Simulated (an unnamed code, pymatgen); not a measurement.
## Indexing a powder pattern

Radiation: Cu Kα (mean) X-rays, λ = 1.54184 Å. One phase. It contains Cs and Al.

Calculated pattern (pymatgen): kinematic powder X-ray diffraction, neutral independent atoms without anomalous dispersion, Lorentz-polarisation factor of an unpolarised beam without monochromator, isotropic B of 1.26 Å² (Cs) and 1.53 Å² (Al). Listed are lines of intensity 0.5 or more between 5° and 60°.

| 2θ (°) | I |
| --- | --- |
| 20.445 | 87.5 |
| 23.644 | 15.4 |
| 23.654 | 30.7 |
| 33.691 | 100.0 |
| 33.698 | 50.0 |
| 39.725 | 14.6 |
| 39.737 | 29.1 |
| 41.580 | 12.7 |
| 48.377 | 8.0 |
| 48.398 | 15.9 |
| 53.052 | 11.5 |
| 53.062 | 5.8 |
| 54.535 | 5.3 |
| 54.549 | 5.2 |
| 54.554 | 5.2 |

Find the lattice, the cell and the symmetry.

The lines index on tetragonal axes, where 1/d² = (h² + k²)/a² + l²/c². Least squares over the listed lines gives 1/a² = 0.035340 and 1/c² = 0.017656 Å⁻².

```
2θ (°)  1/d² obs  hkl  1/d² calc
20.445   0.05300  101    0.05300
23.644   0.07062  002    0.07062
23.654   0.07068  110    0.07068
33.691   0.14130  112    0.14130
33.698   0.14136  200    0.14136
39.725   0.19424  103    0.19424
39.737   0.19435  211    0.19436
41.580   0.21198  202    0.21198
48.377   0.28249  004    0.28249
48.398   0.28272  220    0.28272
53.052   0.33560  213    0.33560
53.062   0.33572  301    0.33572
54.535   0.35317  114    0.35317
54.549   0.35334  222    0.35334
54.554   0.35340  310    0.35340
```

Cell: a = 5.3194 Å, c = 7.5259 Å; volume 213.0 Å³.

All indices obey h+k+l=2n, so the lattice is body-centred (I). The space group sets no further condition on zones or rows. Absences alone leave I4, I-4, I4/m, I422, I4mm, I-4m2, I-42m and I4/mmm; intensities must choose among them.

The lines alone don't give the cell's content. In the model, 2 formula units of CsAl3 fill the cell, 26.6 Å³ a site, density 3.34 g/cm³.

The structure behind the pattern is CsAl3 in I4/mmm (no. 139):

| site | atom | x | y | z |
| --- | --- | --- | --- | --- |
| 2a | Cs | 0 | 0 | 0 |
| 2b | Al | 1/2 | 1/2 | 0 |
| 4d | Al | 1/2 | 0 | 1/4 |

The structure is made up (other elements in a known structure type) and was relaxed with DFT (r2SCAN) in that symmetry; it need not be stable.

Measured cost of the runs behind these results (CsAl3), all on 4 threads of Arm Neoverse V2, shared host:

| program | run | level | atoms | k-mesh | cutoff | wall time |
| --- | --- | --- | --- | --- | --- | --- |
| pymatgen | X-ray powder pattern | – | – | – | – | 1.2 s |
| unnamed code | cell relaxation | r2SCAN | 4 | 7×7×7 | 500 eV | 21 s |

[Logs are printed without paths, hosts, clocks, repeated set-up lines and the standing remarks that a program may print on its own settings, such as how far it seeks lower states.]

[A formula made up here can match a known compound.]
